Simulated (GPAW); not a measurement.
# 1T-FeClBr monolayer: dipole along the normal against field, fitted and tested on a withheld row

System: 1T-FeClBr monolayer, 1 Br, 1 Fe and 1 Cl in the cell. Cell as run: a = 3.638, b = 3.638, c = 20.892 Å, angles 90.0, 90.0, 120.0°, 3 atoms. From the study “1T-FeClBr monolayer in an electric field”.

Method: GPAW, PAW setups; layer in a repeated cell with vacuum, relaxation of atoms and in-plane cell; induced dipole against applied field (GPAW 26.7.0). Settings shared by all rows: cutoff 400 eV. The relaxation of atoms and cell ran in a fully periodic cell without the dipole layer, so the atoms of this polar layer felt a small spurious field. One magnetic start was tried; another order may lie lower. The layer's cell and atoms come from the relaxation; spin-orbit coupling and temperature are left out.

Results; the value marked ? is withheld:

```
field (V/Å)  dipole along the normal (e·Å)
       -0.2                        -0.0705
       -0.1                        -0.0427
      -0.05                        -0.0288
          0                        -0.0151
       0.05                        -0.0010
        0.1                              ?
        0.2                         0.0407
        0.3                         0.0685
```

Choose a law, fit it, and give the withheld dipole along the normal (field = 0.1 V/Å).

**Law.** In a weak field the induced dipole is proportional to the field, so the points should lie on a straight line whose intercept is the permanent dipole. In symbols, p = c0 + c1 F, with dipole along the normal in e·Å.

**Fit.** Least squares on 7 rows: the means are 0.0285714 for F and -0.00698571 for the value; the sums about the means are Sxx = 0.179286 and Sxy = 0.0498471. So c1 = Sxy/Sxx = 0.278032 and c0 = -0.00698571 − c1 × 0.0285714 = -0.014929.

```
field (V/Å)  computed       fit  computed − fit
       -0.2   -0.0705  -0.07054         0.00004
       -0.1   -0.0427  -0.04273         0.00003
      -0.05   -0.0288  -0.02883         0.00003
          0   -0.0151  -0.01493        -0.00017
       0.05   -0.0010  -0.00103         0.00003
        0.2    0.0407   0.04068         0.00002
        0.3    0.0685   0.06848         0.00002
```

The slope, 0.278 e Å²/V, is the response of the cell; times 14.40 eV Å it is a polarisability volume α of 4 Å³. Over the cell's area of 11.46 Å², 4πα/A = 4.39 Å, which in a slab model is d (1 − 1/ε).

**Prediction.** At field = 0.1 V/Å the law predicts 0.01287 e·Å. The computed value is 0.0129 e·Å, within one unit of its last digit of the prediction. The row lies between fitted rows, so this is an interpolation. The miss is of the size of the rounding of the printed values.

Wall times in the study that this comes from, which may hold more runs than are used here (GPAW, whole script, PBE, spin-polarised, FeBrCl, 3 atoms, k-mesh 9×9, cutoff 400 eV): 8 runs, 47 s to 2.5 min each, on 1 thread of Arm Neoverse V2, shared host.

[Logs are printed without paths, hosts, clocks, repeated set-up lines and the standing remarks that a program may print on its own settings, such as how far it seeks lower states.]

[Hosts, paths, dates, database ids (printed as entryN), source tags and the programs' standing remarks are cut or masked in the printed files.]
